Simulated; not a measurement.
## RbVF3 (Pm-3m): Hubbard U and Hund's J by constrained RPA

How strongly is the local Coulomb interaction screened in RbVF3 (Pm-3m)?

Method: non-magnetic LDA, then constrained RPA, plane waves, PAW.

### 1. The starting structure

Symmetry: Pm-3m, No. 221, cubic system. Conventional cell: a = 4.182 Å, b = 4.182 Å, c = 4.182 Å, α = 90.00°, β = 90.00°, γ = 90.00°. Nearest to Rb lie 12 F at 2.96 Å. V has 6 F at 2.09 Å nearest. F has 2 V at 2.09 Å and 4 Rb at 2.96 Å nearest. Farther neighbours and most contacts between anions are not listed.

The cell and positions come from the Crystallography Open Database and are kept as given unless a step says otherwise. The default PAW set here is soft_2. Its files were made with PBE.

### 2. LDA bands and orbital weights

This step: DFT, LDA, plane waves, PAW.

File input.yaml:

```yaml
crystal:
  lattice:
    - [0.0, 0.0, -4.182]
    - [0.0, -4.182, 0.0]
    - [-4.182, 0.0, 0.0]
  atoms:
    - { symbol: Rb, position: [0.0, 0.0, 0.0] }
    - { symbol: V, position: [0.5, 0.5, 0.5] }
    - { symbol: F, position: [0.5, 0.5, 0.0] }
    - { symbol: F, position: [0.0, 0.5, 0.5] }
    - { symbol: F, position: [0.5, 0.0, 0.5] }
kpoints:
  mp_grid: { grid: [8, 8, 8] }
  band_path:
    path:
      - [[0.0, 0.0, 0.0], [0.0, 0.5, 0.0], [0.5, 0.5, 0.0], [0.0, 0.0, 0.0], [0.5, 0.5, 0.5], [0.0, 0.5, 0.0]]
      - [[0.5, 0.5, 0.5], [0.5, 0.5, 0.0]]
    npoints: 10
hamiltonian:
  xc: lda
scf:
  occupations: { method: gaussian, width: 0.08 }
  n_extra_bands: 19
  max_iter: 150
output:
  eigenvalues: true
  forces: true
  stress: true
  fatbands: true
  write_density: true
  write_potential: true
  elf: true
  volumetric_format: npy
```

Launch:

```sh
dft run input.yaml --threads 4 --pin off --max-ram 9216MiB --backend cpu --events-out ev --progress --plain --runs-dir out
```

Numbers of over 12 decimals in the logs are rounded to 6 here.

The log of the run:

```text
scf.n_extra_bands = 19 over 22 filled bands (N_el = 43.0): the run solves 41 bands
Engine: dft, aarch64-unknown-linux-gnu
Pseudopotentials: kind: paw
Pseudopotential: Rb, paw, valence charge 9, recommended cutoff 420 eV (normal), Rb.paw
Pseudopotential: V, paw, valence charge 13, recommended cutoff 420 eV (normal), V.paw
Pseudopotential: F, paw, valence charge 7, recommended cutoff 420 eV (normal), F.paw
Functional definition: SPW92
  exchange = slater_x
  correlation = pw_c
Crystal: 5 atoms, lattice volume = 73.140 Å³
Basis set: ecut = 420 eV, 1365 PW (Γ)
Bands: 41, of which v1, the nominal top of the filled ones, is band 22 counted from 1 (21 counted from 0)
Symmetry: 48 space group operations
Space group: Pm-3m (ITA 221), of the structure as read, at distance tolerance 4.2e-5 Å
k-points: 35 of 512
Non-local potential: Rb, projectors of the file, l = 0: 3, l = 1: 2, l = 2: 2
Non-local potential: V, projectors of the file, l = 0: 3, l = 1: 2, l = 2: 3, l = 3: 1
Non-local potential: F, projectors of the file, l = 0: 2, l = 1: 2, l = 2: 1
PAW form: soft (Blöchl's): semilocal exchange-correlation on the pseudo side does not see the compensation charge
PAW frozen core: Rb, regenerated for the run's functional, and the local potential with it (the file was generated under x = pbe(κ = 0.804, μ = 0.219515), c = pbe(β = 0.066725))
PAW frozen core: V, regenerated for the run's functional, and the local potential with it (the file was generated under x = pbe(κ = 0.804, μ = 0.219515), c = pbe(β = 0.066725))
PAW frozen core: F, regenerated for the run's functional, and the local potential with it (the file was generated under x = pbe(κ = 0.804, μ = 0.219515), c = pbe(β = 0.066725))
PAW one-centre angular grid: Rb, 110 points (default); XC on 64 Gauss nodes
PAW one-centre angular grid: V, 590 points (default); XC on 64 Gauss nodes
PAW one-centre angular grid: F, 110 points (default); XC on 64 Gauss nodes
Initial density: superposition of atomic densities (neutral atoms: chi_scale 0, normalization atom), corrected by the library's trained network
Initial wavefunctions: pseudopotential atomic-orbital guess
Functional: x = slater, c = lda
SCF iter   1: F=—  HF=-8415.865219 eV  |F-HF|=—  |Δ(HF+E_count)|=         —  Δρ=2.03e-2  dr2=2.10e-1  ethr=1.77e-3  ⟨swp⟩=6.0  Hψ=6590  notcnv=0  defer=201
preconditioner: auto → LDOS  [metal: Δε(μ)=0.003 eV  Ē_g=15.878 eV  σ=0.080 eV  W_gap=0.02  n_scr=18 (ndim 8)  ℏωp=22.6 eV  f_vac=0.038  D(μ)=10.66/eV (n_scr^D=170)  β→1.0]
SCF iter   2: F=—  HF=-8415.809287 eV  |F-HF|=—  |Δ(HF+E_count)|=   5.59e-2  Δρ=9.48e-3  dr2=2.43e-2  ethr=4.89e-4  ⟨swp⟩=2.3  Hψ=2570  notcnv=0  defer=383
SCF iter   3: F=—  HF=-8415.803692 eV  |F-HF|=—  |Δ(HF+E_count)|=   5.59e-3  Δρ=2.29e-3  dr2=2.73e-3  ethr=5.65e-5  ⟨swp⟩=2.0  Hψ=2081  notcnv=0  defer=383
SCF iter   4: F=—  HF=-8415.803119 eV  |F-HF|=—  |Δ(HF+E_count)|=   5.73e-4  Δρ=6.87e-4  dr2=3.26e-4  ethr=6.35e-6  ⟨swp⟩=2.0  Hψ=1434  notcnv=0  defer=383
SCF iter   5: F=—  HF=-8415.803071 eV  |F-HF|=—  |Δ(HF+E_count)|=   4.78e-5  Δρ=3.49e-4  dr2=1.16e-4  ethr=7.58e-7  ⟨swp⟩=1.5  Hψ=1274  notcnv=0  defer=383
SCF iter   6: F=—  HF=-8415.803052 eV  |F-HF|=—  |Δ(HF+E_count)|=   1.94e-5  Δρ=2.53e-4  dr2=4.84e-5  ethr=2.71e-7  ⟨swp⟩=1.7  Hψ=1101  notcnv=0  defer=383
SCF iter   7: F=—  HF=-8415.803041 eV  |F-HF|=—  |Δ(HF+E_count)|=   1.07e-5  Δρ=3.48e-5  dr2=9.70e-7  ethr=1.13e-7  ⟨swp⟩=2.5  Hψ=1534  notcnv=0  defer=383
SCF iter   8: F=-8415.803041 eV  HF=-8415.803041 eV  |F-HF|=1.53e-9  |Δ(HF+E_count)|=   1.53e-7  Δρ=6.37e-6  dr2=1.84e-8  ethr=2.33e-10  ⟨swp⟩=14.3  Hψ=10952  notcnv=0
SCF 1 converged in 8 iterations: F = -8415.803041 eV  dr2 = 1.84e-8
  greatest PAW one-centre occupation: 0.999 electrons in one spin orbital (limit 2), on the V atom at site 1 (counted from 0), in its partial waves of l = 0
NSCF: frozen V_eff on 62 k-points
SCF converged after 8 iterations
Free energy (F): -8415.803041 eV
Harris-Foulkes:  -8415.803041 eV  (|F-HF|=1.53e-9)
Internal energy: -8415.767976 eV  (E = F + TS)
E sigma→0 (E₀):  -8415.785508 eV
Entropy (-TS):   -0.035066 eV (-7.013 meV/atom)
Fermi energy:    9.447786 eV
--- Per-component energies (eV) ---
  E_band       = -378.365539
  E_kinetic    = 1140.862978
  E_local      = -3675.961695  (includes V_loc(G=0)·N_el)
  E_nonlocal   = 368.559220
  E_hartree    = 1415.356397
  E_xc         = -489.779265
  E_vxc        = -600.768698  (∫ρ·V_xc dr)
  E_paw        = -4149.340719  (= ΣΔE_a)
  E_vpaw       = -441.770977  (= ΣTr[D̂ρ^β])
  E_aug_tail   = 0.006087  (compensation charges beyond the density's cutoff)
  E_ewald      = -3026.428141
  E_core_change = 0.957164  (= ΣΔE_core)
  E_smearing   = -0.035066  (= −TS)
  E_closure    = 0.000000  (closes the sum)
  Σ components = -8415.803041   (vs F -8415.803041, Δ=0.00e0)
--- Forces (eV/Å), atoms counted from 1 ---
  atom   1  Rb     0.00000000    -0.00000000     0.00000000
  atom   2  V     -0.00000000     0.00000000     0.00000000
  atom   3  F     -0.00000000    -0.00000000    -0.00000000
  atom   4  F     -0.00000000     0.00000000    -0.00000000
  atom   5  F     -0.00000000     0.00000000     0.00000000
  max |Σ_I F_I| component: 1.48e-28 eV/Å
--- Stress (GPa, compression-positive) ---
       -9.890568       0.000000      -0.000000
        0.000000      -9.890568       0.000000
        0.000000      -0.000000      -9.890568
  P = ⅓ Tr σ = -9.8906 GPa (-98.906 kbar)
--- Band table (eV; the first three rows and the last of 35) ---
  k-point 0: bands = [... 18 lower, 2.6774, 2.6774, 8.8042, 8.8042, 8.8042, 9.8514, 9.8514, 10.0218, ... 15 higher]
  k-point 1: bands = [... 18 lower, 2.6411, 2.6411, 8.8165, 8.9041, 8.9041, 9.8594, 10.0049, 10.3183, ... 15 higher]
  k-point 2: bands = [... 18 lower, 2.5530, 2.5530, 8.8464, 9.1457, 9.1457, 9.8769, 10.3094, 11.1052, ... 15 higher]
  k-point 34: bands = [... 18 lower, 2.8997, 2.8997, 9.9509, 9.9509, 9.9509, 11.8431, 11.8431, 13.0639, ... 15 higher]
```

Elapsed: 3.8 s, on 4 threads of Arm Neoverse V1, shared host; peak memory 0.42 GiB; 14 s of CPU time.

In the SCF lines HF is the Harris–Foulkes energy and dr2 the Hartree energy of the density residual, in eV; the loop may stop once dr2 is under the threshold and the program's other checks hold. Hψ counts applications of the Hamiltonian.

This step gave:

| Item | Value |
| --- | --- |
| pressure | -9.891 GPa |

The electronic bands at the labelled points (eV, zero at the Fermi level):

| point | band 18 | band 19 | band 20 | band 21 | band 22 | band 23 | band 24 | band 25 |
| --- | --- | --- | --- | --- | --- | --- | --- | --- |
| Γ | -6.77 | -6.77 | -6.77 | -0.64 | -0.64 | -0.64 | 0.40 | 0.40 |
| halfway | -7.18 | -6.89 | -6.89 | -0.60 | -0.30 | -0.30 | 0.43 | 0.86 |
| X | -7.28 | -7.03 | -7.03 | -0.56 | 0.04 | 0.04 | 0.45 | 1.25 |
| halfway | -7.22 | -7.11 | -6.76 | -0.27 | 0.03 | 0.25 | 0.69 | 1.78 |
| M | -7.06 | -7.06 | -6.56 | 0.02 | 0.02 | 0.48 | 0.74 | 2.39 |
| halfway | -7.06 | -7.04 | -6.81 | -0.30 | -0.27 | -0.04 | 0.64 | 1.35 |
| Γ | -6.77 | -6.77 | -6.77 | -0.64 | -0.64 | -0.64 | 0.40 | 0.40 |
| halfway | -6.88 | -6.88 | -6.82 | -0.03 | -0.03 | -0.03 | 1.35 | 1.35 |
| R | -6.55 | -6.55 | -6.55 | 0.50 | 0.50 | 0.50 | 2.40 | 2.40 |
| halfway | -6.92 | -6.82 | -6.74 | -0.03 | 0.22 | 0.27 | 1.35 | 1.90 |
| X | -7.28 | -7.03 | -7.03 | -0.56 | 0.04 | 0.04 | 0.45 | 1.25 |
| jump to R | -6.55 | -6.55 | -6.55 | 0.50 | 0.50 | 0.50 | 2.40 | 2.40 |
| halfway | -6.79 | -6.79 | -6.56 | 0.24 | 0.24 | 0.49 | 1.55 | 2.39 |
| M | -7.06 | -7.06 | -6.56 | 0.02 | 0.02 | 0.48 | 0.74 | 2.39 |

Of the projections kept (V 3d, F 2p), the largest for each band there; the rest of the weight can lie on other orbitals:

| point | band 18 | band 19 | band 20 | band 21 | band 22 | band 23 | band 24 | band 25 |
| --- | --- | --- | --- | --- | --- | --- | --- | --- |
| Γ | F 2p 0.97 | F 2p 0.97 | F 2p 0.97 | V 3d 0.98 | V 3d 0.98 | V 3d 0.98 | V 3d 0.94 | V 3d 0.94 |
| X | F 2p 0.98 | F 2p 0.99 | F 2p 0.99 | V 3d 0.99 | V 3d 0.93 | V 3d 0.93 | V 3d 0.94 | V 3d 0.78 |
| M | F 2p 0.95 | F 2p 0.95 | F 2p 1.00 | V 3d 0.93 | V 3d 0.93 | V 3d 0.89 | V 3d 0.87 | V 3d 0.81 |
| Γ | F 2p 0.97 | F 2p 0.97 | F 2p 0.97 | V 3d 0.98 | V 3d 0.98 | V 3d 0.98 | V 3d 0.94 | V 3d 0.94 |
| R | F 2p 1.00 | F 2p 1.00 | F 2p 1.00 | V 3d 0.90 | V 3d 0.90 | V 3d 0.90 | V 3d 0.81 | V 3d 0.81 |
| X | F 2p 0.98 | F 2p 0.99 | F 2p 0.99 | V 3d 0.99 | V 3d 0.93 | V 3d 0.93 | V 3d 0.94 | V 3d 0.78 |

Valence density in the ac plane at fractional y = 0.500, with atoms of V and F within 0.2 Å of it. It is the smooth field of the valence electrons, not physical close to the nuclei.

Ten even steps from '_' (0 e/Å³) to '@' (15 e/Å³), each cell a mean:
```
__________..==++--__________
____________..::..__________
____________________________
____________________________
..__________......__________
==::______..==++--..____..--
##==..____::%%@@++..____::++
**--______::**%%==..____..==
....________::::..________..
____________________________
____________________________
______________..____________
__________..--==::__________
__________..**##==..________
```
Columns run along a (4.2 Å), rows up along c (4.2 Å). Atoms in or near the plane, at fractional coordinates: V at (0.50, 0.50), F at (0.50, 0.00), F at (0.00, 0.50).

ELF in the ac plane at fractional y = 0.500, with atoms of V and F within 0.2 Å of it. It is the smooth field of the valence electrons, not physical close to the nuclei.

Ten even steps from '0' (0.00) to '9' (0.81), each cell a mean:
```
00027998995100
00015899983000
21001345420001
65200100110035
99611455531289
99821698851499
68931698850598
89831799950499
99621576641389
87311111110157
32001233210012
00003689862000
00027998995100
00038986996200
```
Columns run along a (4.2 Å), rows up along c (4.2 Å). Atoms in or near the plane, at fractional coordinates: V at (0.50, 0.50), F at (0.50, 0.00), F at (0.00, 0.50).

### 3. Constrained RPA: V t2g, bands v2 to c1, 4×4×4 mesh, medium accuracy

Constrained RPA screens the interaction with every transition except those inside the target bands, which a later many-body model would treat itself.

This step: constrained RPA on LDA, plane waves, PAW.

input.yaml, the sections that differ from step 2:

```yaml
kpoints:
  mp_grid: { grid: [8, 8, 8] }
output:
  crpa:
    kmesh: [4, 4, 4]
    target_bands: [v2, c1]
    projections: [{ species: V, l: d, shell: 3, orbitals: [dxz, dyz, dxy] }]
  local_orbitals:
    kmesh: [8, 8, 8]
    orbitals: [{ species: V, l: d, shell: 3, orbitals: [dxz, dyz, dxy] }]
    window: { bands: [v2, c1] }
    seedname: lo
# crystal, hamiltonian, scf: as in step 2
```

The log of the run:

```text
[...]
Crystal: 5 atoms, lattice volume = 73.140 Å³
Basis set: ecut = 420 eV, 1365 PW (Γ)
Bands: 41, of which v1, the nominal top of the filled ones, is band 22 counted from 1 (21 counted from 0)
Symmetry: 48 space group operations
[...]
k-points: 35 of 512
[...]
SCF iter   1: F=—  HF=-8415.865216 eV  |F-HF|=—  |Δ(HF+E_count)|=         —  Δρ=2.03e-2  dr2=2.10e-1  ethr=1.77e-3  ⟨swp⟩=6.0  Hψ=6590  notcnv=0  defer=201
[...]
SCF iter   8: F=-8415.803041 eV  HF=-8415.803041 eV  |F-HF|=1.59e-9  |Δ(HF+E_count)|=   1.53e-7  Δρ=6.38e-6  dr2=1.84e-8  ethr=2.33e-10  ⟨swp⟩=8.5  Hψ=7100  notcnv=0
SCF 1 converged in 8 iterations: F = -8415.803041 eV  dr2 = 1.84e-8
[...]
NSCF: frozen V_eff on 38 k-points
[...]
cRPA screening: q 1/64
cRPA screening: q 2/64
cRPA screening: q 8/64 (q-point 3)
cRPA screening: q 11/64 (q-point 6)
cRPA screening: q 23/64 (q-point 7)
cRPA screening: q 35/64 (q-point 11)
cRPA screening: q 38/64 (q-point 22)
cRPA screening: q 46/64 (q-point 23)
cRPA screening: q 58/64 (q-point 27)
cRPA screening: q 64/64 (q-point 43)
SCF converged after 8 iterations
Free energy (F): -8415.803041 eV
[...]
Internal energy: -8415.767976 eV  (E = F + TS)
E sigma→0 (E₀):  -8415.785508 eV
Entropy (-TS):   -0.035066 eV (-7.013 meV/atom)
Fermi energy:    9.447786 eV
[...]
--- Band table (eV; the first three rows and the last of 35) ---
  k-point 0: bands = [... 18 lower, 2.6774, 2.6774, 8.8042, 8.8042, 8.8042, 9.8514, 9.8514, 10.0218, ... 15 higher]
  k-point 1: bands = [... 18 lower, 2.6411, 2.6411, 8.8165, 8.9041, 8.9041, 9.8594, 10.0049, 10.3183, ... 15 higher]
  k-point 2: bands = [... 18 lower, 2.5530, 2.5530, 8.8464, 9.1457, 9.1457, 9.8769, 10.3094, 11.1052, ... 15 higher]
  k-point 34: bands = [... 18 lower, 2.8997, 2.8997, 9.9509, 9.9509, 9.9509, 11.8431, 11.8431, 13.0639, ... 15 higher]
--- cRPA (band scheme, projected local orbitals): target bands 21..23 (1-based), 3 Wannier function(s), 4×4×4 mesh, 46 bands' worth read of 51 solved, ecut_chi 136.0 eV, v(q+G=0) probe_charge, pair densities all_electron ---
  bands read: the sum over 46 bands ends inside a degenerate multiplet in 10 slots, whose members it reads at an even weight; the widest, k=0: bands 45 to 47 (counted from 1) at 2/3 each
  χ-basis size per q: N_G = 251..280
  window electrons = 3.0000, filled by tetrahedron_uncorrected; constrained ε̄⁻¹(q = 0, 0) head = 0.368761; min gauge Gram eig = 0.8921
  Kanamori averages over each shell's own Wannier functions (sites counted from 0, functions from 1):
    Site 1, 3D, 3 of 5 d orbitals (Wannier functions 1, 2, 3; wannier90's mr 2, 3, 5):
      screened: U = 6.4754 eV, U' = 5.4665 eV, J = 0.4737 eV
      screened, to within: U = 5.2e-3 eV, U' = 5.2e-3 eV, J = 6.0e-4 eV
      bare: V = 17.6136 eV, V' = 16.3215 eV, J = 0.6446 eV
  Hermiticity witness max|P − P†| over intra, direct and exchange elements: 3.55e-15 eV (screened), 1.30e-19 eV (bare)
  Reality witness max|Im| over intra, direct and exchange elements: 9.84e-20 eV (screened), 2.54e-19 eV (bare)
```

Elapsed: 50 s, on 4 threads; peak memory 0.57 GiB; 3.2 min of CPU time.

This step gave:

| Quantity | Value |
| --- | --- |
| U | 6.475 eV |
| U prime (inter-orbital) | 5.466 eV |
| J | 0.4737 eV |
| bare V | 17.61 eV |
| bare J | 0.6446 eV |
| stated bound on U | 0.005127 eV |
| U over bare V | 0.3676 |
| electrons in the window | 3.000 |
| head of the constrained inverse dielectric matrix | 0.3688 |
| least eigenvalue of the projection's overlap | 0.8921 |
| target functions | 3 |
| bands in the sums | 46 |
| r.m.s. miss of the model bands | 3.18e-5 eV |
| width of the target bands | 1.147 eV |
| weight of the projected orbitals in the window | 0.9347 |

On the V t2g shell, screening brings the on-site interaction from 17.6 eV down to U = 6.48 eV.

Kanamori averages over each shell's functions. Crpa shells, by row:

| site | element | shell | orbitals | U (eV) | U' (eV) | J (eV) | bare V (eV) | bare V' (eV) | bare J (eV) | bound on U (eV) |
| --- | --- | --- | --- | --- | --- | --- | --- | --- | --- | --- |
| 2 | V | 3D | 3 | 6.475 | 5.466 | 0.4737 | 17.61 | 16.32 | 0.6446 | 0.005127 |

Density-density elements U_iijj, eV. U matrix, by row:

| orbital | V2 dxz | V2 dyz | V2 dxy |
| --- | --- | --- | --- |
| V2 dxz | 6.475 | 5.466 | 5.466 |
| V2 dyz | 5.466 | 6.475 | 5.466 |
| V2 dxy | 5.466 | 5.466 | 6.475 |

Exchange elements U_ijji, eV. J matrix, by row:

| orbital | V2 dxz | V2 dyz | V2 dxy |
| --- | --- | --- | --- |
| V2 dxz | - | 0.474 | 0.474 |
| V2 dyz | 0.474 | - | 0.474 |
| V2 dxy | 0.474 | 0.474 | - |

Projected local orbitals of the target window. Electronic bands along the path, in eV, zero at the Fermi level; # counts the bands kept:

| point | #1 | #2 | #3 |
| --- | --- | --- | --- |
| Γ | -0.64 | -0.64 | -0.64 |
| halfway | -0.60 | -0.30 | -0.30 |
| X | -0.56 | 0.04 | 0.04 |
| halfway | -0.27 | 0.03 | 0.25 |
| M | 0.02 | 0.02 | 0.48 |
| halfway | -0.30 | -0.27 | -0.04 |
| Γ | -0.64 | -0.64 | -0.64 |
| halfway | -0.03 | -0.03 | -0.03 |
| R | 0.50 | 0.50 | 0.50 |
| halfway | -0.03 | 0.22 | 0.27 |
| X | -0.56 | 0.04 | 0.04 |
| jump to R | 0.50 | 0.50 | 0.50 |
| halfway | 0.24 | 0.24 | 0.49 |
| M | 0.02 | 0.02 | 0.48 |

The same for Kohn-Sham, solved directly:

| point | #1 | #2 | #3 |
| --- | --- | --- | --- |
| Γ | -0.64 | -0.64 | -0.64 |
| X | -0.56 | 0.04 | 0.04 |
| M | 0.02 | 0.02 | 0.48 |
| Γ | -0.64 | -0.64 | -0.64 |
| R | 0.50 | 0.50 | 0.50 |
| X | -0.56 | 0.04 | 0.04 |
| R | 0.50 | 0.50 | 0.50 |
| M | 0.02 | 0.02 | 0.48 |

The first set of electronic bands as a text plot (rows in eV):

```
    0.5 |              *                     *****        *******
    0.4 |             * *                        **
    0.4 |            *   *                  *    **        *
    0.3 |           *                              *        *
    0.3 |                 *                *      ***
    0.2 |                                  *        *        *
    0.2 |          *                                 *
    0.1 |         *        **            **        * **
    0.1 |                                **           **      *
    0.0 |      ******                                   **     **
    0.0 |            ****
    0.0 |             *  *   *          *           *
   -0.1 |     *      *    *
   -0.1 |
   -0.2 |    *      *      ** *        *             *
   -0.2 |
   -0.3 |   *                *
   -0.3 |                            **               *
   -0.4 |          *          **     **
   -0.4 |         *                                    *
   -0.5 |                      *
   -0.5 |  *     *              *   *                   *
   -0.6 | *  ****               *                        *
   -0.6 |****                    ***
         Γ      X      M          Γ            R        X|R     M
```

Onsite levels, by row:

| orbital | level less Fermi level (eV) |
| --- | --- |
| V2 dxz | -0.0204 |
| V2 dyz | -0.0204 |
| V2 dxy | -0.0204 |

Largest distinct elements between sites. Hoppings, by row:

| from | to | cell | distance (Å) | t (eV) |
| --- | --- | --- | --- | --- |
| V2 dxz | V2 dxz | -1 0 0 | 4.182 | -0.1345 |
| V2 dxz | V2 dxz | 1 0 -1 | 5.914 | -0.011 |
| V2 dyz | V2 dyz | 0 0 1 | 4.182 | -0.0029 |
| V2 dxz | V2 dxz | -1 1 0 | 5.914 | -0.0025 |
| V2 dxz | V2 dxz | -2 0 0 | 8.364 | 0.0024 |
| V2 dxy | V2 dxy | 1 1 1 | 7.243 | -0.0024 |
| V2 dxz | V2 dxz | 2 0 -1 | 9.351 | -8.00e-4 |
| V2 dxy | V2 dxz | 1 -1 0 | 5.914 | -7.00e-4 |
| V2 dyz | V2 dxz | -2 -1 -1 | 10.24 | 4.00e-4 |
| V2 dxz | V2 dxz | 2 0 -2 | 11.83 | -3.00e-4 |
| V2 dxz | V2 dxz | 2 -1 0 | 9.351 | -3.00e-4 |
| V2 dxy | V2 dxy | -2 0 0 | 8.364 | -2.00e-4 |

(Continued in part 2 of 3.)

[Paths, hosts, dates, memory and timing lines, banners, echoed tables and standing remarks are left out of the program output.]

[Logs are printed without paths, hosts, clocks, repeated set-up lines and the standing remarks that a program may print on its own settings, such as how far it seeks lower states.]

[Runs of the session that timed out or met a known fault of the program may be left out.]

[Hosts, paths, dates, database ids (printed as entryN), source tags and the programs' standing remarks are cut or masked in the printed files.]
